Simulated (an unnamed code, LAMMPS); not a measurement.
# 47In2O3-53ZnO (mol %) with crystalline order left by the classical run (65 atoms): from LDA to hybrid functionals, part 2 of 3

Aim: see how levels and forces of 47In2O3-53ZnO (mol %) with crystalline order left by the classical run (65 atoms) change from semilocal to hybrid functionals, and at what cost.

unnamed code; Kohn-Sham DFT, PBE, PAW (set soft_2), plane waves.

The cell: 18 In, 10 Zn and 37 O. The quench rate of 10 K/ps is orders of magnitude faster than experiment. The network of bonds at the start is that of the classical potential that made the cell. Sampling is at Γ alone, for a cell whose shortest periodic width is 9 Å.

So far. Step 3 (Plane-wave single point): The r.m.s. force component of 0.31 eV/Å and the pressure of 1.8 GPa set the scale for the differences below.

### 4. Functional HSE06

HSE06 mixes in a quarter of exact exchange at short range, which counters self-interaction, at a higher cost.

This step: Kohn-Sham DFT, HSE06, PAW (set soft_2), plane waves (unnamed code).

File input.yaml:

```yaml
crystal:
  lattice:
    - [9.49404, 0.0, 0.0]
    - [0.0, 9.49404, 0.0]
    - [0.0, 0.0, 9.49404]
  atoms:
    [... the 65 atom lines of step 3 ...]
kpoints:
  mp_grid: { grid: [1, 1, 1] }
hamiltonian:
  xc: hse06
scf:
  occupations: { method: fermi_dirac, width: 0.025 }
output:
  forces: true
  stress: true
  populations: true
  dos:
    method: { smearing: { sigma: 0.08 } }
    de: 0.1
    projected: { site_lists: { In: [In], O: [O], Zn: [Zn] } }
  eigenvalues: true
```

Command:

```sh
$ dft run input.yaml --threads 4 --pin off --max-ram 8192MiB --backend cpu --events-out ev --progress --plain --runs-dir out
```

The log of the run:

```text
Warning: output.stress: scf.convergence.dr2_threshold = 1e-7 eV (the SCF's general default) is looser than the 1.6e-9 eV advised for a printed stress (1e-10 eV for each atom of the cell: 65, of which 16 are counted). What an SCF threshold leaves in a stress goes as its square root, and in the free energy as the threshold itself, and one threshold admits the most on a small cell: [...]
Warning: output.stress: scf.exx.energy_threshold = 1e-6 eV is looser than the 1.6e-7 eV advised for a stress under a hybrid functional (1e-8 eV for each atom of the cell: 65, of which 16 are counted). Every SCF of the exchange loop can meet its threshold on dr2 while the loop round them stops early: [...]
exact exchange: scf.exx.singularity resolves to wigner_seitz, which cuts the screened interaction at the faces of the exchange supercell's Wigner-Seitz cell, so that each pair interacts once, at the shortest of its separations (the periodic images that this leaves out come, [...]
[...]
Crystal: 65 atoms, lattice volume = 855.762 Å³
Basis set: ecut = 420 eV, 16831 PW (Γ), exchange–correlation on 128×128×128 points (8 copies of the dense FFT grid, shifted against one another)
Bands: 353, of which v1, the nominal top of the filled ones, is band 288 counted from 1 (287 counted from 0)
Symmetry: 1 space group operations
[...]
k-points: 1
[...]
SCF iter   1: F=—  HF=-154942.954866 eV  |F-HF|=—  |Δ(HF+E_count)|=         —  Δρ=3.44e-3  dr2=9.01e-2  ethr=1.77e-3  ⟨swp⟩=20.0  Hψ=1855  notcnv=1
[...]
SCF iter   6: F=—  HF=-154942.988392 eV  |F-HF|=—  |Δ(HF+E_count)|=   9.38e-5  Δρ=1.08e-4  dr2=8.72e-5  ethr=2.66e-8  ⟨swp⟩=5.0  Hψ=871  notcnv=0
SCF iter   7: F=-154942.988391 eV  HF=-154942.988389 eV  |F-HF|=1.87e-6  |Δ(HF+E_count)|=   3.02e-6  Δρ=3.50e-5  dr2=6.23e-6  ethr=1.51e-8  ⟨swp⟩=3.0  Hψ=702  notcnv=0
SCF 1 stopped early in 7 iterations: F = -154942.988391 eV  dr2 = 6.23e-6
[...]
Exchange kernel: α = 0.2500, screened, ω = 0.2079 Å⁻¹, Wigner–Seitz truncation, v(0) = 879.3654 eV·Å³, q-mesh 1×1×1, nearest image of the exchange supercell L = 9.49 Å, pair-density grid 48×48×48, without the augmentation charges, whose exchange is taken in its separable form (sized by the pseudopotential files, [...]
Frozen-core exchange: fock
SCF iter   1: F=—  HF=-155006.589813 eV  |F-HF|=—  |Δ(HF+E_count)|=         —  Δρ=1.64e-2  dr2=1.45e0  ethr=1.08e-8  ⟨swp⟩=20.0  Hψ=2687  notcnv=2
[...]
SCF iter   7: F=—  HF=-155006.446814 eV  |F-HF|=—  |Δ(HF+E_count)|=   1.26e-3  Δρ=1.35e-4  dr2=1.78e-4  ethr=1.08e-8  ⟨swp⟩=5.0  Hψ=1202  notcnv=0
SCF iter   8: F=-155006.446773 eV  HF=-155006.446768 eV  |F-HF|=5.18e-6  |Δ(HF+E_count)|=   4.58e-5  Δρ=3.18e-5  dr2=1.97e-5  ethr=1.08e-8  ⟨swp⟩=4.0  Hψ=812  notcnv=0
SCF 2 stopped early in 8 iterations: F = -155006.446773 eV  dr2 = 1.97e-5
  Residual-converged pass: ⟨swp⟩=4.0  Hψ=1027  notcnv=0  max |occ|·‖R‖ = 5.6e-6 eV (tolerance 6.7e-6 eV)  dr2=1.94e-5  dr2_onsite=9.57e-7  max |Δocc| = 3.3e-24
[...]
hybrid outer 1: dexx = +3.648e-1 eV, tail = 7.30e-4 eV
[...]
Frozen-core exchange: fock
SCF iter   1: F=—  HF=-155006.433654 eV  |F-HF|=—  |Δ(HF+E_count)|=         —  Δρ=9.61e-5  dr2=6.21e-5  ethr=6.34e-7  ⟨swp⟩=12.0  Hψ=830  notcnv=0
[...]
SCF iter   6: F=—  HF=-155006.433678 eV  |F-HF|=—  |Δ(HF+E_count)|=   2.61e-8  Δρ=1.31e-6  dr2=1.74e-8  ethr=1.79e-11  ⟨swp⟩=6.0  Hψ=836  notcnv=0  defer=7
SCF iter   7: F=-155006.433678 eV  HF=-155006.433678 eV  |F-HF|=3.49e-10  |Δ(HF+E_count)|=   3.38e-9  Δρ=3.45e-7  dr2=1.86e-9  ethr=2.40e-12  ⟨swp⟩=5.0  Hψ=742  notcnv=0  defer=5
SCF 3 converged in 7 iterations: F = -155006.433678 eV  dr2 = 1.86e-9
[...]
hybrid outer 2: dexx = +1.368e-5 eV, tail = 1.07e-7 eV, Δε = 3.22e-3 eV (about 5.05e-5 eV left of the loop's levels), ΔF = 7.69e-3 eV/Å (tail 1.13e-3)
[...]
Frozen-core exchange: fock
SCF iter   1: F=—  HF=-155006.433676 eV  |F-HF|=—  |Δ(HF+E_count)|=         —  Δρ=1.23e-6  dr2=7.31e-9  ethr=9.29e-11  ⟨swp⟩=20.0  Hψ=1049  notcnv=2
[...]
SCF iter   2: F=-155006.433676 eV  HF=-155006.433676 eV  |F-HF|=6.40e-10  |Δ(HF+E_count)|=  6.40e-10  Δρ=4.09e-7  dr2=1.22e-9  ethr=3.64e-12 (applied; sched 1.19e-12)  ⟨swp⟩=4.0  Hψ=884  notcnv=0
SCF 4 converged in 2 iterations: F = -155006.433676 eV  dr2 = 1.22e-9
[...]
hybrid SCF converged: 3 outer / 17 inner (+7 warm-up), last move |dexx| = 2.40e-9 eV, tail = 3.11e-9 eV
Stability not checked: this state was not tested for a lower state beside it, because the functional holds exact exchange (a hybrid, or Hartree-Fock), whose exchange loop this test does not read (fock_operator; see scf.lower_state_search)
Free energy (F): -155006.433676 eV
Frozen-core exchange: fock
[...]
Internal energy: -155006.433676 eV  (E = F + TS)
E sigma→0 (E₀):  -155006.433676 eV
Fermi energy:    7.854317 eV
[...]
Σ components = -155006.433676   (vs F -155006.433676, Δ=0.00e0)
--- Forces (eV/Å), atoms counted from 1 ---
  atom   1  In    -0.32813702     0.56269512    -0.07535817
  atom   2  In    -0.26871617     0.40053823     0.02757655
  atom   3  In     0.25319347     0.04124169     0.19128803
  atom   4  In     0.06534879     0.43188135     0.53830487
[...]
atom  65  O     -0.45615438     0.24742804     0.42667801
  max |Σ_I F_I| component: 8.59e-5 eV/Å
--- Stress (GPa, compression-positive) ---
       -7.071353       0.480812      -0.235986
        0.480812      -3.311804      -0.222392
       -0.235986      -0.222392      -2.916463
  P = ⅓ Tr σ = -4.4332 GPa (-44.332 kbar)
--- Band table (eV) ---
[...]
--- Löwdin populations: 65 sites ---
  site symbol       q [e]
     0     In     11.8340
     1     In     11.7835
     2     In     11.7430
[...]
64      O      6.9015
  spilling = 0.005138 (of n_electrons = 576.000000)
```

Run time: 3.4 min. Hardware: 4 threads of Arm Neoverse V2, shared host; peak memory 2.8 GiB; 13 min of CPU time.

The program notes that the exchange threshold is loose for the stress and the SCF threshold is loose for the stress.

Forces differ from the reference by 101 meV/Å r.m.s., 33 % of their size; the pressure by -6.2 GPa and the gap by +1.5 eV. It took 3.4 min and 24 cycles; the reference's time can't be set against it, since the two runs asked for unlike analyses.

The run gave:

| Quantity | Value |
| --- | --- |
| free energy | -155006.4337 eV |
| free energy per atom | -2384.7144 eV/atom |
| SCF cycles | 24 |
| pressure | -4.433 GPa |
| r.m.s. force component | 0.2795 eV/Å |
| longest force | 1.484 eV/Å |
| Fermi energy | 7.854 eV |
| gap (highest filled to lowest empty level) | 1.971 eV |
| spilling of the projection | 0.005138 |

Length of the force by element and coordination:

```csv
element,coordination,atoms,mean length of the force (eV/Å),spread,least,most
In,all,18,0.494,0.284,0.233,1.48
In,4,2,0.321,0.0771,0.244,0.398
In,5,6,0.438,0.165,0.242,0.695
In,6,10,0.562,0.339,0.233,1.48
O,all,37,0.413,0.166,0.145,0.775
O,3,7,0.299,0.132,0.175,0.577
O,4,26,0.448,0.162,0.203,0.775
O,5,4,0.390,0.149,0.145,0.549
Zn,all,10,0.396,0.219,0.186,0.946
Zn,4,4,0.515,0.255,0.290,0.946
Zn,5,5,0.270,0.110,0.186,0.479
Zn,6,1,0.552,0,0.552,0.552
```

Löwdin charges by element and coordination (they lack the spilled electrons, 0.046 e an atom on average):

| element | coordination | atoms | mean charge (e) | spread | least | most |
| --- | --- | --- | --- | --- | --- | --- |
| In | all | 18 | 1.22 | 0.0392 | 1.14 | 1.28 |
| In | 4 | 2 | 1.26 | 0.0218 | 1.24 | 1.28 |
| In | 5 | 6 | 1.23 | 0.0327 | 1.19 | 1.27 |
| In | 6 | 10 | 1.20 | 0.035 | 1.14 | 1.26 |
| O | all | 37 | -0.922 | 0.103 | -1.26 | -0.798 |
| O | 3 | 7 | -0.845 | 0.0453 | -0.952 | -0.805 |
| O | 4 | 26 | -0.932 | 0.103 | -1.26 | -0.798 |
| O | 5 | 4 | -0.991 | 0.0931 | -1.13 | -0.890 |
| Zn | all | 10 | 1.52 | 0.0168 | 1.48 | 1.54 |
| Zn | 4 | 4 | 1.51 | 0.0224 | 1.48 | 1.54 |
| Zn | 5 | 5 | 1.52 | 0.0111 | 1.50 | 1.53 |
| Zn | 6 | 1 | 1.53 | 0 | 1.53 | 1.53 |

Density of states as counts of states in windows of 1 eV (from the Fermi level), total and the larger projections:

| from (eV) | to (eV) | total | O p | Zn d | In p | In s |
| --- | --- | --- | --- | --- | --- | --- |
| -14 | -13 | 11.4 | 0.2 | 0.0 | 0.1 | 0.0 |
| -13 | -9 | 0.0 | 0.0 | 0.0 | 0.0 | 0.0 |
| -9 | -8 | 2.3 | 0.5 | 1.6 | 0.0 | 0.1 |
| -8 | -7 | 71.0 | 9.1 | 58.8 | 0.7 | 1.4 |
| -7 | -6 | 45.4 | 11.2 | 28.7 | 0.7 | 3.6 |
| -6 | -5 | 27.4 | 16.7 | 3.6 | 1.9 | 2.7 |
| -5 | -4 | 39.4 | 28.9 | 2.3 | 4.2 | 0.8 |
| -4 | -3 | 35.8 | 29.9 | 1.1 | 2.9 | 0.3 |
| -3 | -2 | 52.0 | 46.8 | 1.4 | 1.6 | 0.2 |
| -2 | -1 | 47.5 | 43.8 | 1.6 | 0.4 | 0.1 |
| -1 | 0 | 1.2 | 1.1 | 0.1 | 0.0 | 0.0 |
| 0 | 1 | 1.3 | 0.0 | 0.0 | 0.0 | 0.6 |
| 1 | 2 | 0.7 | 0.0 | 0.0 | 0.0 | 0.3 |
| 2 | 3 | 0.0 | 0.0 | 0.0 | 0.0 | 0.0 |
| 3 | 4 | 1.9 | 0.5 | 0.0 | 0.3 | 0.8 |
| 4 | 5 | 12.3 | 3.1 | 0.0 | 2.2 | 3.6 |

The curve was stored every 0.100 eV, coarse against its broadening of 0.08 eV, so these counts are rough.

Between -21 and -14 eV lie 243 more states.

The levels nearest the highest filled one (over half full), pooled over k-points and spins:

```
level less the highest filled one (eV)  occupation
                                -0.341           2
                                -0.287           2
                                -0.262           2
                                -0.199           2
                                -0.107           2
                                     0           2
                                  1.97           0
                                  4.89           0
                                  5.22           0
                                  5.31           0
                                  5.45           0
                                  5.56           0
```

### 5. Functional r2SCAN (500 eV)

The meta-GGA r2SCAN uses the kinetic energy density as well as the density and its gradient. Besides, the cutoff goes from 420 to 500 eV.

This step: Kohn-Sham DFT, r2SCAN, PAW (set soft_2), plane waves (unnamed code).

Changes to input.yaml since step 4:

```diff
@@ -10,3 +10,3 @@
 hamiltonian:
-  xc: hse06
+  xc: r2scan
 scf:
```

The log of the run:

```text
[...]
Crystal: 65 atoms, lattice volume = 855.762 Å³
Basis set: ecut = 500 eV, 21823 PW (Γ), exchange–correlation on 288×288×288 points (64 copies of the dense FFT grid, shifted against one another)
Bands: 353, of which v1, the nominal top of the filled ones, is band 288 counted from 1 (287 counted from 0)
Symmetry: 1 space group operations
[...]
k-points: 1
[...]
SCF iter   1: F=—  HF=-155314.688524 eV  |F-HF|=—  |Δ(HF+E_count)|=         —  Δρ=1.56e-2  dr2=1.42e0  dr2_τ=2.00e0  ethr=1.77e-3  ⟨swp⟩=6.0  Hψ=1497  notcnv=0  defer=2
[...]
SCF iter  10: F=—  HF=-155315.327104 eV  |F-HF|=—  |Δ(HF+E_count)|=   5.80e-8  Δρ=7.27e-6  dr2=3.31e-7  dr2_τ=4.33e-8  ethr=1.69e-10  ⟨swp⟩=2.0  Hψ=585  notcnv=0  defer=56
SCF iter  11: F=-155315.327104 eV  HF=-155315.327104 eV  |F-HF|=4.02e-9  |Δ(HF+E_count)|=   7.39e-8  Δρ=1.63e-6  dr2=2.54e-8  dr2_τ=2.09e-9  ethr=1.74e-11  ⟨swp⟩=10.0  Hψ=1984  notcnv=0
SCF 1 converged in 11 iterations: F = -155315.327104 eV  dr2 = 2.54e-8
[...]
SCF converged after 11 iterations
Free energy (F): -155315.327104 eV
[...]
Internal energy: -155315.327104 eV  (E = F + TS)
E sigma→0 (E₀):  -155315.327104 eV
Entropy (-TS):   -0.000000 eV (-0.000 meV/atom)
Fermi energy:    8.121666 eV
[...]
Σ components = -155315.327104   (vs F -155315.327104, Δ=0.00e0)
--- Forces (eV/Å), atoms counted from 1 ---
  atom   1  In    -0.40455570     0.52094099    -0.05183736
  atom   2  In    -0.29766417     0.39573214     0.01186311
  atom   3  In     0.30474861     0.04894176     0.14319208
  atom   4  In     0.05832882     0.40906511     0.49099808
[...]
atom  65  O     -0.51009606     0.24584594     0.56299634
  max |Σ_I F_I| component: 9.62e-5 eV/Å
--- Stress (GPa, compression-positive) ---
       -6.835442       0.501800      -0.156655
        0.501800      -3.034754      -0.184138
       -0.156656      -0.184137      -2.637665
  P = ⅓ Tr σ = -4.1693 GPa (-41.693 kbar)
--- Band table (eV) ---
[...]
--- Löwdin populations: 65 sites ---
  site symbol       q [e]
     0     In     11.8479
     1     In     11.7987
     2     In     11.7634
[...]
64      O      6.8926
  spilling = 0.005049 (of n_electrons = 576.000000)
```

It took 32 s on 4 threads; peak memory 2.4 GiB; 2.1 min of CPU time.

Forces differ from the reference by 56 meV/Å r.m.s., 18 % of their size; the pressure by -5.9 GPa and the gap by +0.46 eV. It took 32 s and 11 cycles; the reference's time can't be set against it, since the two runs asked for unlike analyses.

### 6. Functional LDA

LDA has no gradient correction and tends to overbind.

This step: Kohn-Sham DFT, LDA, PAW (set soft_2), plane waves (unnamed code).

Changes to input.yaml since step 5:

```diff
@@ -10,3 +10,3 @@
 hamiltonian:
-  xc: r2scan
+  xc: lda
 scf:
```

The log of the run:

```text
[...]
Crystal: 65 atoms, lattice volume = 855.762 Å³
Basis set: ecut = 420 eV, 16831 PW (Γ)
Bands: 353, of which v1, the nominal top of the filled ones, is band 288 counted from 1 (287 counted from 0)
Symmetry: 1 space group operations
[...]
k-points: 1
[...]
SCF iter   1: F=—  HF=-151234.296435 eV  |F-HF|=—  |Δ(HF+E_count)|=         —  Δρ=1.79e-2  dr2=2.30e0  ethr=1.77e-3  ⟨swp⟩=6.0  Hψ=1473  notcnv=0  defer=1
[...]
SCF iter  10: F=—  HF=-151233.649156 eV  |F-HF|=—  |Δ(HF+E_count)|=   1.58e-7  Δρ=4.59e-6  dr2=2.05e-7  ethr=2.25e-10  ⟨swp⟩=2.0  Hψ=576  notcnv=0  defer=57
SCF iter  11: F=-151233.649156 eV  HF=-151233.649156 eV  |F-HF|=2.08e-8  |Δ(HF+E_count)|=   4.60e-9  Δρ=1.88e-6  dr2=3.33e-8  ethr=1.74e-11  ⟨swp⟩=10.0  Hψ=1654  notcnv=0
SCF 1 converged in 11 iterations: F = -151233.649156 eV  dr2 = 3.33e-8
[...]
SCF converged after 11 iterations
Free energy (F): -151233.649156 eV
[...]
Internal energy: -151233.648539 eV  (E = F + TS)
E sigma→0 (E₀):  -151233.648848 eV
Entropy (-TS):   -0.000617 eV (-0.009 meV/atom)
Fermi energy:    7.749192 eV
[...]
Σ components = -151233.649156   (vs F -151233.649156, Δ=0.00e0)
--- Forces (eV/Å), atoms counted from 1 ---
  atom   1  In    -0.32336354     0.53209211    -0.06606702
  atom   2  In    -0.28467459     0.37188473     0.06851450
  atom   3  In     0.30205506     0.05952856     0.17294549
  atom   4  In     0.04969213     0.38433818     0.46104734
[...]
atom  65  O     -0.52452498     0.28010518     0.52791982
  max |Σ_I F_I| component: 1.23e-4 eV/Å
--- Stress (GPa, compression-positive) ---
      -11.462668       0.437788      -0.036876
        0.437788      -7.738380      -0.205249
       -0.036876      -0.205249      -7.294205
  P = ⅓ Tr σ = -8.8318 GPa (-88.318 kbar)
--- Band table (eV) ---
[...]
--- Löwdin populations: 65 sites ---
  site symbol       q [e]
     0     In     11.9957
     1     In     11.9440
     2     In     11.9003
[...]
64      O      6.8099
  spilling = 0.005087 (of n_electrons = 576.000000)
```

The job ended after 11 s (4 threads; peak memory 1.1 GiB).

Forces differ from the reference by 105 meV/Å r.m.s., 34 % of their size; the pressure by -11 GPa and the gap by -0.096 eV.

### 7. Functional PBE0

PBE0 mixes in a quarter of exact exchange at all ranges.

This step: Kohn-Sham DFT, PBE0, PAW (set soft_2), plane waves (unnamed code).

Changes to input.yaml since step 6:

```diff
@@ -10,3 +10,3 @@
 hamiltonian:
-  xc: lda
+  xc: pbe0
 scf:
```

The log of the run:

```text
[...]
Crystal: 65 atoms, lattice volume = 855.762 Å³
Basis set: ecut = 420 eV, 16831 PW (Γ), exchange–correlation on 128×128×128 points (8 copies of the dense FFT grid, shifted against one another)
Bands: 353, of which v1, the nominal top of the filled ones, is band 288 counted from 1 (287 counted from 0)
Symmetry: 1 space group operations
[...]
k-points: 1
[...]
SCF iter   1: F=—  HF=-154942.949651 eV  |F-HF|=—  |Δ(HF+E_count)|=         —  Δρ=3.42e-3  dr2=8.97e-2  ethr=1.77e-3  ⟨swp⟩=20.0  Hψ=1853  notcnv=1
[...]
SCF iter   6: F=—  HF=-154942.983496 eV  |F-HF|=—  |Δ(HF+E_count)|=   9.40e-5  Δρ=1.10e-4  dr2=9.03e-5  ethr=2.68e-8  ⟨swp⟩=4.0  Hψ=862  notcnv=0
SCF iter   7: F=-154942.983494 eV  HF=-154942.983493 eV  |F-HF|=1.62e-6  |Δ(HF+E_count)|=   3.65e-6  Δρ=3.55e-5  dr2=6.50e-6  ethr=1.57e-8  ⟨swp⟩=4.0  Hψ=708  notcnv=0  defer=1
SCF 1 stopped early in 7 iterations: F = -154942.983494 eV  dr2 = 6.50e-6
[...]
Frozen-core exchange: fock
SCF iter   1: F=—  HF=-154997.892228 eV  |F-HF|=—  |Δ(HF+E_count)|=         —  Δρ=1.52e-2  dr2=1.26e0  ethr=1.13e-8  ⟨swp⟩=20.0  Hψ=2677  notcnv=1
[...]
SCF iter   6: F=—  HF=-154997.918733 eV  |F-HF|=—  |Δ(HF+E_count)|=   2.39e-3  Δρ=4.93e-4  dr2=2.89e-3  ethr=1.13e-8  ⟨swp⟩=5.0  Hψ=1467  notcnv=0
SCF iter   7: F=-154997.918106 eV  HF=-154997.918117 eV  |F-HF|=1.07e-5  |Δ(HF+E_count)|=   6.16e-4  Δρ=7.43e-5  dr2=1.41e-4  ethr=1.13e-8  ⟨swp⟩=5.0  Hψ=1114  notcnv=0
SCF 2 stopped early in 7 iterations: F = -154997.918106 eV  dr2 = 1.41e-4
[...]
hybrid outer 1: dexx = +4.961e-1 eV, tail = 9.79e-4 eV
Frozen-core exchange: fock
SCF iter   1: F=—  HF=-154997.905928 eV  |F-HF|=—  |Δ(HF+E_count)|=         —  Δρ=9.07e-5  dr2=4.76e-5  ethr=8.50e-7  ⟨swp⟩=14.0  Hψ=813  notcnv=0
[...]
SCF iter   7: F=—  HF=-154997.905968 eV  |F-HF|=—  |Δ(HF+E_count)|=   2.87e-8  Δρ=1.78e-6  dr2=2.54e-8  ethr=4.17e-12  ⟨swp⟩=8.0  Hψ=1009  notcnv=0  defer=5
SCF iter   8: F=-154997.905968 eV  HF=-154997.905968 eV  |F-HF|=1.28e-9  |Δ(HF+E_count)|=   7.48e-9  Δρ=4.52e-7  dr2=1.30e-9  ethr=4.17e-12  ⟨swp⟩=4.0  Hψ=767  notcnv=0  defer=9
SCF 3 converged in 8 iterations: F = -154997.905968 eV  dr2 = 1.30e-9
[...]
Frozen-core exchange: fock
SCF iter   1: F=—  HF=-154997.905968 eV  |F-HF|=—  |Δ(HF+E_count)|=         —  Δρ=1.51e-6  dr2=1.23e-8  ethr=1.11e-10  ⟨swp⟩=20.0  Hψ=1002  notcnv=4
[...]
SCF iter   2: F=-154997.905968 eV  HF=-154997.905968 eV  |F-HF|=2.44e-9  |Δ(HF+E_count)|=   6.37e-9  Δρ=9.74e-7  dr2=4.00e-9  ethr=1.86e-12  ⟨swp⟩=6.0  Hψ=890  notcnv=0  defer=5
SCF 4 converged in 2 iterations: F = -154997.905968 eV  dr2 = 4.00e-9
[...]
Free energy (F): -154997.905968 eV
Frozen-core exchange: fock
[...]
Internal energy: -154997.905968 eV  (E = F + TS)
E sigma→0 (E₀):  -154997.905968 eV
Fermi energy:    7.817780 eV
[...]
Σ components = -154997.905968   (vs F -154997.905968, Δ=0.00e0)
--- Forces (eV/Å), atoms counted from 1 ---
  atom   1  In    -0.33209175     0.56103865    -0.07460444
  atom   2  In    -0.26752006     0.40106705     0.02661346
  atom   3  In     0.25965745     0.03783140     0.19223259
  atom   4  In     0.06259460     0.43357801     0.54160171
[...]
atom  65  O     -0.46001565     0.24867565     0.43085946
  max |Σ_I F_I| component: 7.95e-5 eV/Å
--- Stress (GPa, compression-positive) ---
       -7.224314       0.482842      -0.233355
        0.482842      -3.468419      -0.221982
       -0.233355      -0.221982      -3.070785
  P = ⅓ Tr σ = -4.5878 GPa (-45.878 kbar)
--- Band table (eV) ---
[...]
--- Löwdin populations: 65 sites ---
  site symbol       q [e]
     0     In     11.8338
     1     In     11.7834
     2     In     11.7434
[...]
64      O      6.9013
  spilling = 0.005140 (of n_electrons = 576.000000)
```

The job ended after 3.5 min (4 threads; peak memory 2.8 GiB).

Forces differ from the reference by 101 meV/Å r.m.s., 33 % of their size; the pressure by -6.4 GPa and the gap by +2.2 eV. It took 3.5 min and 24 cycles; the reference's time can't be set against it, since the two runs asked for unlike analyses.

(Part 2 of 3 ends here.)

[Logs are printed without paths, hosts, clocks, repeated set-up lines and the standing remarks that a program may print on its own settings, such as how far it seeks lower states.]

[Hosts, paths, dates, database ids (printed as entryN), source tags and the programs' standing remarks are cut or masked in the printed files.]
